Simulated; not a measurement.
# Br on Ni(100): change of the work function, part 2 of 4

Wanted: Δφ(θ) for Br/Ni(100), starting from the hollow site.

Plane-wave DFT, PBE, built-in PAW.

So far, work function, upper face (eV): step 2 (the clean slab) 4.88.

### 3. Adsorbate added, k-mesh 4×4×1, coverage 0.111 ML

System of this step: Br/Ni(100). The cell holds 37 atoms: 36 Ni and 1 Br. Its edges and angles: a = 7.467 Å, b = 7.467 Å, c = 25.030 Å, α = 90.0°, β = 90.0°, γ = 90.0°. Vacuum lies along c.

The clean slab as it ended is repeated in the plane and the adsorbate is set on one face; the cell's size fixes the coverage, and the k-mesh shrinks with it to keep the sampling density about even. Adsorbate and upper layers relax, since the dipole depends on the height.

Input file input.yaml:

```yaml
crystal:
  lattice:
    - [7.4670476094, 0.0, 0.0]
    - [0.0, 7.4670476094, 0.0]
    - [0.0, 0.0, 25.0296601346]
  atoms:
    - { symbol: Ni, position: [0.1666666667, 0.1666666667, 0.3595734002], spin: 0.76 }
    - { symbol: Ni, position: [0.0, 0.0, 0.4298899762], spin: 0.69 }
    - { symbol: Ni, position: [0.1666666667, 0.1666666667, 0.5010914611], spin: 0.7 }
    - { symbol: Ni, position: [0.0, 0.0, 0.5687500961], spin: 0.76 }
    - { symbol: Ni, position: [0.1666666667, 0.5, 0.3595734002], spin: 0.76 }
    - { symbol: Ni, position: [0.0, 0.3333333333, 0.4298899762], spin: 0.69 }
    - { symbol: Ni, position: [0.1666666667, 0.5, 0.5010914611], spin: 0.7 }
    - { symbol: Ni, position: [0.0, 0.3333333333, 0.5687500961], spin: 0.76 }
    - { symbol: Ni, position: [0.1666666667, 0.8333333333, 0.3595734002], spin: 0.76 }
    - { symbol: Ni, position: [0.0, 0.6666666667, 0.4298899762], spin: 0.69 }
    - { symbol: Ni, position: [0.1666666667, 0.8333333333, 0.5010914611], spin: 0.7 }
    - { symbol: Ni, position: [0.0, 0.6666666667, 0.5687500961], spin: 0.76 }
    - { symbol: Ni, position: [0.5, 0.1666666667, 0.3595734002], spin: 0.76 }
    - { symbol: Ni, position: [0.3333333333, 0.0, 0.4298899762], spin: 0.69 }
    - { symbol: Ni, position: [0.5, 0.1666666667, 0.5010914611], spin: 0.7 }
    - { symbol: Ni, position: [0.3333333333, 0.0, 0.5687500961], spin: 0.76 }
    - { symbol: Ni, position: [0.5, 0.5, 0.3595734002], spin: 0.76 }
    - { symbol: Ni, position: [0.3333333333, 0.3333333333, 0.4298899762], spin: 0.69 }
    - { symbol: Ni, position: [0.5, 0.5, 0.5010914611], spin: 0.7 }
    - { symbol: Ni, position: [0.3333333333, 0.3333333333, 0.5687500961], spin: 0.76 }
    - { symbol: Ni, position: [0.5, 0.8333333333, 0.3595734002], spin: 0.76 }
    - { symbol: Ni, position: [0.3333333333, 0.6666666667, 0.4298899762], spin: 0.69 }
    - { symbol: Ni, position: [0.5, 0.8333333333, 0.5010914611], spin: 0.7 }
    - { symbol: Ni, position: [0.3333333333, 0.6666666667, 0.5687500961], spin: 0.76 }
    - { symbol: Ni, position: [0.8333333333, 0.1666666667, 0.3595734002], spin: 0.76 }
    - { symbol: Ni, position: [0.6666666667, 0.0, 0.4298899762], spin: 0.69 }
    - { symbol: Ni, position: [0.8333333333, 0.1666666667, 0.5010914611], spin: 0.7 }
    - { symbol: Ni, position: [0.6666666667, 0.0, 0.5687500961], spin: 0.76 }
    - { symbol: Ni, position: [0.8333333333, 0.5, 0.3595734002], spin: 0.76 }
    - { symbol: Ni, position: [0.6666666667, 0.3333333333, 0.4298899762], spin: 0.69 }
    - { symbol: Ni, position: [0.8333333333, 0.5, 0.5010914611], spin: 0.7 }
    - { symbol: Ni, position: [0.6666666667, 0.3333333333, 0.5687500961], spin: 0.76 }
    - { symbol: Ni, position: [0.8333333333, 0.8333333333, 0.3595734002], spin: 0.76 }
    - { symbol: Ni, position: [0.6666666667, 0.6666666667, 0.4298899762], spin: 0.69 }
    - { symbol: Ni, position: [0.8333333333, 0.8333333333, 0.5010914611], spin: 0.7 }
    - { symbol: Ni, position: [0.6666666667, 0.6666666667, 0.5687500961], spin: 0.76 }
    - { symbol: Br, position: [0.1666666667, 0.1666666667, 0.6404265998] }
magnetization:
  spin_polarized: true
kpoints:
  mp_grid: { grid: [4, 4, 1] }
hamiltonian:
  xc: pbe
scf:
  occupations: { method: fermi_dirac, width: 0.1 }
  convergence: { dr2_threshold: 1.0e-08 }
efield:
  axis: 3
  dipole_correction: true
  ramp_position: 0.97
  ramp_width: 0.06
relax:
  f_tol: 0.02
  max_steps: 60
  constraints:
    - { sites: [0, 1, 4, 5, 8, 9, 12, 13, 16, 17, 20, 21, 24, 25, 28, 29, 32, 33] }
output:
  write_potential: true
  write_density: true
  volumetric_format: npy
```

Command:

```sh
> dft run input.yaml --threads 4 --pin off --max-ram 16384MiB --backend cpu --events-out ev --progress --plain --runs-dir out
```

Numbers of over 12 decimals in the logs are rounded to 6 here.

What it wrote:

```text
[...]
Crystal: 37 atoms, lattice volume = 1395.574 Å³
Basis set: ecut = 420 eV, 27315 PW (Γ), exchange–correlation on 100×100×360 points (8 copies of the dense FFT grid, shifted against one another)
Bands: 409, of which v1, the nominal top of the filled ones, is band 328 counted from 1 (327 counted from 0)
Symmetry: 8 space group operations
k-points: 6 of 16
[...]
Starting moments: Σ|m| = 26.19 μB on 36 of 37 sites
[...]
SCF iter   1: F=—  HF=-212964.088169 eV  |F-HF|=—  |Δ(HF+E_count)|=         —  Δρ=2.18e-2 (↑1.38e-2 ↓2.18e-2)  dr2=4.13e1  dr2_m=2.00e0  M=27.451 μB ∫|m|=28.695 μB  β_m=1.00  ethr=3.10e-3  p=-0.000 e·Å  D=-1.91e-6 V/Å  ΔV_dip=0.00 eV  dr2_dipole=5.49e-1  V_vac-E_F(+/−)=7.05/7.05 eV  ⟨swp⟩=9.1  Hψ=23997  notcnv=0  defer=443
[...]
SCF iter  19: F=-213000.468877 eV  HF=-213000.468877 eV  |F-HF|=4.31e-9  |Δ(HF+E_count)|=   8.50e-9  Δρ=2.72e-7 (↑7.80e-8 ↓2.72e-7)  dr2=1.24e-9  dr2_m=1.42e-10  M=24.509 μB ∫|m|=27.842 μB  ethr=1.00e-12  p=0.066 e·Å  D=8.58e-3 V/Å  ΔV_dip=-0.21 eV  dr2_dipole=5.10e-12  V_vac-E_F(+/−)=4.68/4.89 eV  ⟨swp⟩=6.4  Hψ=27728  notcnv=0
SCF 1 converged in 19 iterations: F = -213000.468877 eV  dr2 = 1.24e-9
[...]
relax step   1: F+E_penalty+E_count = -213000.46887677 eV  Δ(F+E_penalty+E_count) = +0.000e0 eV  max|allowed force component| = 5.021e-1 eV/Å  Δτ_max = 0.0000 Å  (19 SCF iters, accepted)
[...]
SCF iter  12: F=-213000.501340 eV  HF=-213000.501340 eV  |F-HF|=7.80e-9  |Δ(HF+E_count)|=   3.61e-9  Δρ=4.69e-7 (↑2.13e-7 ↓4.69e-7)  dr2=4.25e-9  dr2_m=4.04e-10  M=24.490 μB ∫|m|=27.825 μB  ethr=1.00e-12  p=0.068 e·Å  D=8.83e-3 V/Å  ΔV_dip=-0.22 eV  dr2_dipole=4.63e-11  V_vac-E_F(+/−)=4.67/4.89 eV  ⟨swp⟩=6.1  Hψ=32353  notcnv=0
SCF 2 converged in 12 iterations: F = -213000.501340 eV  dr2 = 4.25e-9
[...]
relax step   2: F+E_penalty+E_count = -213000.50133987 eV  Δ(F+E_penalty+E_count) = -3.246e-2 eV  max|allowed force component| = 3.373e-1 eV/Å  Δτ_max = 0.0172 Å  (12 SCF iters, accepted)
SCF iter   1: F=—  HF=-213000.546087 eV  |F-HF|=—  |Δ(HF+E_count)|=         —  Δρ=1.46e-3 (↑9.04e-4 ↓1.46e-3)  dr2=5.17e-2  dr2_m=5.22e-3  M=24.442 μB ∫|m|=27.779 μB  β_m=1.00  ethr=9.22e-5  p=0.068 e·Å  D=8.83e-3 V/Å  ΔV_dip=-0.22 eV  dr2_dipole=7.12e-6  V_vac-E_F(+/−)=4.67/4.89 eV  ⟨swp⟩=5.2  Hψ=12922  notcnv=0  defer=549
[...]
SCF iter  14: F=-213000.535163 eV  HF=-213000.535163 eV  |F-HF|=5.30e-9  |Δ(HF+E_count)|=   3.32e-9  Δρ=2.48e-7 (↑1.43e-7 ↓2.48e-7)  dr2=1.29e-9  dr2_m=1.31e-10  M=24.436 μB ∫|m|=27.772 μB  ethr=1.00e-12  p=0.072 e·Å  D=9.30e-3 V/Å  ΔV_dip=-0.23 eV  dr2_dipole=1.97e-12  V_vac-E_F(+/−)=4.66/4.89 eV  ⟨swp⟩=6.2  Hψ=31749  notcnv=0
SCF 3 converged in 14 iterations: F = -213000.535163 eV  dr2 = 1.29e-9
[...]
relax step   3: F+E_penalty+E_count = -213000.53516312 eV  Δ(F+E_penalty+E_count) = -3.382e-2 eV  max|allowed force component| = 3.349e-2 eV/Å  Δτ_max = 0.0401 Å  (14 SCF iters, accepted)
[...]
relax step   4: F+E_penalty+E_count = -213000.53542926 eV  Δ(F+E_penalty+E_count) = -2.661e-4 eV  max|allowed force component| = 2.473e-2 eV/Å  Δτ_max = 0.0079 Å  (12 SCF iters, accepted)
SCF iter   1: F=—  HF=-213000.537154 eV  |F-HF|=—  |Δ(HF+E_count)|=         —  Δρ=6.19e-5 (↑6.19e-5 ↓5.93e-5)  dr2=2.84e-4  dr2_m=1.67e-5  M=24.444 μB ∫|m|=27.782 μB  β_m=1.00  ethr=4.68e-7  p=0.070 e·Å  D=9.11e-3 V/Å  ΔV_dip=-0.23 eV  dr2_dipole=7.12e-5  V_vac-E_F(+/−)=4.66/4.89 eV  ⟨swp⟩=3.7  Hψ=10135  notcnv=0  defer=521
[...]
SCF iter  11: F=-213000.535524 eV  HF=-213000.535524 eV  |F-HF|=4.42e-9  |Δ(HF+E_count)|=   8.38e-9  Δρ=3.09e-7 (↑9.80e-8 ↓3.09e-7)  dr2=5.31e-9  dr2_m=2.05e-10  M=24.441 μB ∫|m|=27.778 μB  ethr=1.00e-12  p=0.071 e·Å  D=9.23e-3 V/Å  ΔV_dip=-0.23 eV  dr2_dipole=1.12e-9  V_vac-E_F(+/−)=4.66/4.89 eV  ⟨swp⟩=6.8  Hψ=29464  notcnv=0
SCF 5 converged in 11 iterations: F = -213000.535524 eV  dr2 = 5.31e-9
relax step   5: F+E_penalty+E_count = -213000.53552384 eV  Δ(F+E_penalty+E_count) = -9.458e-5 eV  max|allowed force component| = 5.742e-4 eV/Å  Δτ_max = 0.0048 Å  (11 SCF iters, accepted)
NSCF: frozen V_eff on 6 k-points
the search or the solves at the SCF's close seem to have found levels that the self-consistency loop had missed (the run counts 5). By its estimate they hold under 1e-12 electrons; where the run keeps them, the occupations were computed again with them
[...]
SCF converged after 11 iterations
Magnetization: 24.4406 μB (339.7203 up, 315.2797 down)
Absolute magnetization: 27.8033 μB (∫|ρ↑−ρ↓|, with the PAW one-centre terms)
[...]
Per-site moments (μB) at R_I (Å): [(0.765894, 1.026719), (0.690694, 1.026719), (0.719813, 1.023888), (0.661228, 1.003475), (0.758964, 1.026719), (0.690694, 1.026719), (0.716683, 1.007138), (0.661228, 1.003475), (0.758964, 1.026719), (0.707433, 1.026719), (0.716683, 1.007138), (0.758235, 1.004125), (0.758964, 1.026719), (0.690694, 1.026719), (0.716683, 1.007138), (0.661228, 1.003475), (0.768266, 1.026719), (0.690694,  [...]
Free energy (F): -213000.535524 eV
[...]
Internal energy: -212998.385406 eV  (E = F + TS)
E sigma→0 (E₀):  -212999.460465 eV
Entropy (-TS):   -2.150118 eV (-58.111 meV/atom)
Fermi energy:    1.920520 eV
Dipole field:    D = 0.009212 V/Å  (p = 0.071044 e·Å, saw-weighted, corrected)
Work function:   Φ+ = 4.6615 eV   Φ− = 4.8920 eV
[...]
--- Forces (eV/Å), atoms counted from 1 ---
  atom   1  Ni     0.00000000     0.00000000     0.32213725
  atom   2  Ni    -0.00270212    -0.00270212    -0.34526394
  atom   3  Ni    -0.00000000     0.00000000    -0.00038767
  atom   4  Ni    -0.00028047    -0.00028047    -0.00057417
  atom   5  Ni     0.00000000     0.00264007     0.32600291
  atom   6  Ni    -0.00270212     0.00270212    -0.34526394
  atom   7  Ni     0.00000000    -0.00012338    -0.00023123
  atom   8  Ni    -0.00028047     0.00028047    -0.00057417
  atom   9  Ni     0.00000000    -0.00264007     0.32600291
  atom  10  Ni    -0.03321163     0.00000000    -0.31208108
  atom  11  Ni     0.00000000     0.00012338    -0.00023123
  atom  12  Ni     0.00013299     0.00000000    -0.00017067
  atom  13  Ni     0.00264007     0.00000000     0.32600291
  atom  14  Ni     0.00270212    -0.00270212    -0.34526394
  atom  15  Ni    -0.00012338     0.00000000    -0.00023123
  atom  16  Ni     0.00028047    -0.00028047    -0.00057417
  atom  17  Ni     0.00309640     0.00309640     0.32902415
  atom  18  Ni     0.00270212     0.00270212    -0.34526394
  atom  19  Ni     0.00003307     0.00003307     0.00033260
  atom  20  Ni     0.00028047     0.00028047    -0.00057417
  atom  21  Ni     0.00309640    -0.00309640     0.32902415
  atom  22  Ni     0.03321163     0.00000000    -0.31208108
  atom  23  Ni     0.00003307    -0.00003307     0.00033260
  atom  24  Ni    -0.00013299     0.00000000    -0.00017067
  atom  25  Ni    -0.00264007     0.00000000     0.32600291
  atom  26  Ni    -0.00000000    -0.03321163    -0.31208108
  atom  27  Ni     0.00012338     0.00000000    -0.00023123
  atom  28  Ni     0.00000000     0.00013299    -0.00017067
  atom  29  Ni    -0.00309640     0.00309640     0.32902415
  atom  30  Ni    -0.00000000     0.03321163    -0.31208108
  atom  31  Ni    -0.00003307     0.00003307     0.00033260
  atom  32  Ni     0.00000000    -0.00013299    -0.00017067
  atom  33  Ni    -0.00309640    -0.00309640     0.32902415
  atom  34  Ni    -0.00000000     0.00000000    -0.30981207
  atom  35  Ni    -0.00003307    -0.00003307     0.00033260
  atom  36  Ni    -0.00000000     0.00000000    -0.00004043
  atom  37  Br     0.00000000     0.00000000     0.00001858
  max |Σ_I F_I| component: 6.99e-5 eV/Å
--- Band table (eV; the first three rows and the last of 12) ---
  k-point 0 ↑: bands = [... 324 lower, 1.2353, 1.2353, 1.2504, 1.2728, 1.2910, 1.3127, 1.3355, 1.3382, ... 77 higher]
  k-point 1 ↑: bands = [... 324 lower, 1.2580, 1.2753, 1.2862, 1.3073, 1.3088, 1.3152, 1.3189, 1.3294, ... 77 higher]
  k-point 2 ↑: bands = [... 324 lower, 1.2829, 1.2913, 1.2972, 1.2975, 1.3090, 1.3158, 1.3693, 1.3772, ... 77 higher]
  k-point 5 ↓: bands = [... 324 lower, 2.1180, 2.1249, 2.1249, 2.2192, 2.2324, 2.2367, 2.2367, 2.2895, ... 77 higher]
--- Relaxed structure (5 steps of the walk, 5 accepted, 0 SCFs on fresh bases) ---
  F+E_penalty+E_count = -213000.53552384 eV   max|allowed force component| = 5.742e-4 eV/Å
  atoms:
    - { symbol: Ni, position: [0.166667, 0.166667, 0.359573] }
    - { symbol: Ni, position: [1.6666659794015235e-11, 1.6666659794015235e-11, 0.429890] }
    - { symbol: Ni, position: [0.166667, 0.166667, 0.500550] }
    - { symbol: Ni, position: [-0.00414418, -0.00414418, 0.570542] }
    - { symbol: Ni, position: [0.166667, 0.500000, 0.359573] }
    - { symbol: Ni, position: [1.6666659794015235e-11, 0.333333, 0.429890] }
    - { symbol: Ni, position: [0.166667, 0.499080, 0.500740] }
    - { symbol: Ni, position: [-0.00414418, 0.337478, 0.570542] }
    - { symbol: Ni, position: [0.166667, 0.833333, 0.359573] }
    - { symbol: Ni, position: [1.6666659794015235e-11, 0.666667, 0.429890] }
    - { symbol: Ni, position: [0.166667, 0.834253, 0.500740] }
    - { symbol: Ni, position: [0.000597556, 0.666667, 0.568276] }
    - { symbol: Ni, position: [0.500000, 0.166667, 0.359573] }
    - { symbol: Ni, position: [0.333333, 1.6666659794015235e-11, 0.429890] }
    - { symbol: Ni, position: [0.499080, 0.166667, 0.500740] }
    - { symbol: Ni, position: [0.337478, -0.00414418, 0.570542] }
    - { symbol: Ni, position: [0.500000, 0.500000, 0.359573] }
    - { symbol: Ni, position: [0.333333, 0.333333, 0.429890] }
    - { symbol: Ni, position: [0.498950, 0.498950, 0.501223] }
    - { symbol: Ni, position: [0.337478, 0.337478, 0.570542] }
    - { symbol: Ni, position: [0.500000, 0.833333, 0.359573] }
    - { symbol: Ni, position: [0.333333, 0.666667, 0.429890] }
    - { symbol: Ni, position: [0.498950, 0.834383, 0.501223] }
    - { symbol: Ni, position: [0.332736, 0.666667, 0.568276] }
    - { symbol: Ni, position: [0.833333, 0.166667, 0.359573] }
    - { symbol: Ni, position: [0.666667, 1.6666659794015235e-11, 0.429890] }
    - { symbol: Ni, position: [0.834253, 0.166667, 0.500740] }
    - { symbol: Ni, position: [0.666667, 0.000597556, 0.568276] }
    - { symbol: Ni, position: [0.833333, 0.500000, 0.359573] }
    - { symbol: Ni, position: [0.666667, 0.333333, 0.429890] }
    - { symbol: Ni, position: [0.834383, 0.498950, 0.501223] }
    - { symbol: Ni, position: [0.666667, 0.332736, 0.568276] }
    - { symbol: Ni, position: [0.833333, 0.833333, 0.359573] }
    - { symbol: Ni, position: [0.666667, 0.666667, 0.429890] }
    - { symbol: Ni, position: [0.834383, 0.834383, 0.501223] }
    - { symbol: Ni, position: [0.666667, 0.666667, 0.568599] }
    - { symbol: Br, position: [0.166667, 0.166667, 0.638848] }
```

Elapsed: 47 min, on 4 threads of Arm Neoverse V1, shared host; peak memory 11 GiB.

Relaxation path:

```tsv
step	energy less that of the first step (eV)	largest force component (eV/Å)
1	0.0000	0.5021
2	-0.0325	0.3373
3	-0.0663	0.0335
4	-0.0666	0.0247
5	-0.0666	0.0006
```

Forces are held to the 8 operations that the run works with; a distortion that breaks them can't arise in this run.

The atoms that moved most (Å):

```tsv
atom	dx	dy	dz	length
Ni4	-0.031	-0.031	0.045	0.063
Ni8	-0.031	0.031	0.045	0.063
Ni16	0.031	-0.031	0.045	0.063
Ni20	0.031	0.031	0.045	0.063
Br37	0.000	0.000	-0.040	0.040
Ni3	0.000	0.000	-0.014	0.014
Ni32	0.000	-0.004	-0.012	0.013
Ni24	-0.004	0.000	-0.012	0.013
```

Final coordinates:

```xyz
37
Lattice="7.4670 0.0000 0.0000 0.0000 7.4670 0.0000 0.0000 0.0000 25.0297" Properties=species:S:1:pos:R:3
Ni    1.2445    1.2445    9.0000
Ni    0.0000    0.0000   10.7600
Ni    1.2445    1.2445   12.5286
Ni   -0.0309   -0.0309   14.2805
Ni    1.2445    3.7335    9.0000
Ni    0.0000    2.4890   10.7600
Ni    1.2445    3.7267   12.5334
Ni   -0.0309    2.5200   14.2805
Ni    1.2445    6.2225    9.0000
Ni    0.0000    4.9780   10.7600
Ni    1.2445    6.2294   12.5334
Ni    0.0045    4.9780   14.2238
Ni    3.7335    1.2445    9.0000
Ni    2.4890    0.0000   10.7600
Ni    3.7267    1.2445   12.5334
Ni    2.5200   -0.0309   14.2805
Ni    3.7335    3.7335    9.0000
Ni    2.4890    2.4890   10.7600
Ni    3.7257    3.7257   12.5454
Ni    2.5200    2.5200   14.2805
Ni    3.7335    6.2225    9.0000
Ni    2.4890    4.9780   10.7600
Ni    3.7257    6.2304   12.5454
Ni    2.4846    4.9780   14.2238
Ni    6.2225    1.2445    9.0000
Ni    4.9780    0.0000   10.7600
Ni    6.2294    1.2445   12.5334
Ni    4.9780    0.0045   14.2238
Ni    6.2225    3.7335    9.0000
Ni    4.9780    2.4890   10.7600
Ni    6.2304    3.7257   12.5454
Ni    4.9780    2.4846   14.2238
Ni    6.2225    6.2225    9.0000
Ni    4.9780    4.9780   10.7600
Ni    6.2304    6.2304   12.5454
Ni    4.9780    4.9780   14.2319
Br    1.2445    1.2445   15.9901
```

Numbers from this step:

- energy at zero smearing: -212999.4605 eV
- total moment: 24.44 μB
- work function, upper face: 4.661 eV
- work function, lower face: 4.892 eV
- dipole along the normal: 0.07104 e·Å
- step between the vacuum levels: -0.2306 eV

Running mean over 1.76 Å of the planar mean; the ramp of the sawtooth is left out. The electron's electrostatic potential energy less the Fermi level by z:

```tsv
z (Å)	electron's electrostatic potential energy less the Fermi level (eV)
3.5	4.89
4.0	4.89
4.5	4.89
5.0	4.89
5.5	4.88
6.0	4.85
6.5	4.75
7.0	4.39
7.5	2.96
8.0	-1.71
8.5	-7.39
9.0	-9.86
9.5	-10.2
10.0	-10.3
10.5	-10.3
11.0	-10.3
11.5	-10.2
12.0	-10.2
12.5	-10.4
13.0	-10.7
13.5	-10.8
14.0	-10.4
14.5	-9.42
15.0	-5.73
15.5	-0.789
16.0	1.77
16.5	2.75
17.0	3.71
17.5	4.41
18.0	4.61
18.5	4.65
19.0	4.66
19.5	4.66
20.0	4.66
20.5	4.66
21.0	4.66
21.5	4.66
```

Site moment by element, in μB:

```tsv
element	atoms	mean	spread (r.m.s.)	least	largest
Ni	36	0.717	0.040	0.638	0.768
Br	1	0.055	0.000	0.055	0.055
```

The atoms farthest from the mean of their element:

```tsv
atom	x, y, z (Å)	site moment (μB)
Ni34	4.98, 4.98, 10.76	0.638
Ni20	2.52, 2.52, 14.28	0.661
Ni8	-0.03, 2.52, 14.28	0.661
Ni4	-0.03, -0.03, 14.28	0.661
Ni16	2.52, -0.03, 14.28	0.661
Ni29	6.22, 3.73, 9.00	0.768
Ni33	6.22, 6.22, 9.00	0.768
Ni17	3.73, 3.73, 9.00	0.768
```

The relaxation took 5 steps and lowered the energy by 0.067 eV; the largest force on the free atoms ends at 5.7e-4 eV/Å.

The covered face has 4.66 eV, -0.22 eV against the clean one; the bare back face has moved by +0.01 eV, a measure of how thin the slab is.

(Part 2 of 4 ends here.)

[Logs are printed without paths, hosts, clocks, repeated set-up lines and the standing remarks that a program may print on its own settings, such as how far it seeks lower states.]

[Hosts, paths, dates, database ids (printed as entryN), source tags and the programs' standing remarks are cut or masked in the printed files.]

[Maps of the electrostatic potential energy from the program leave out the sawtooth potential of an applied field or a dipole correction, so their vacuum need not be flat; planar profiles and work functions include it.]
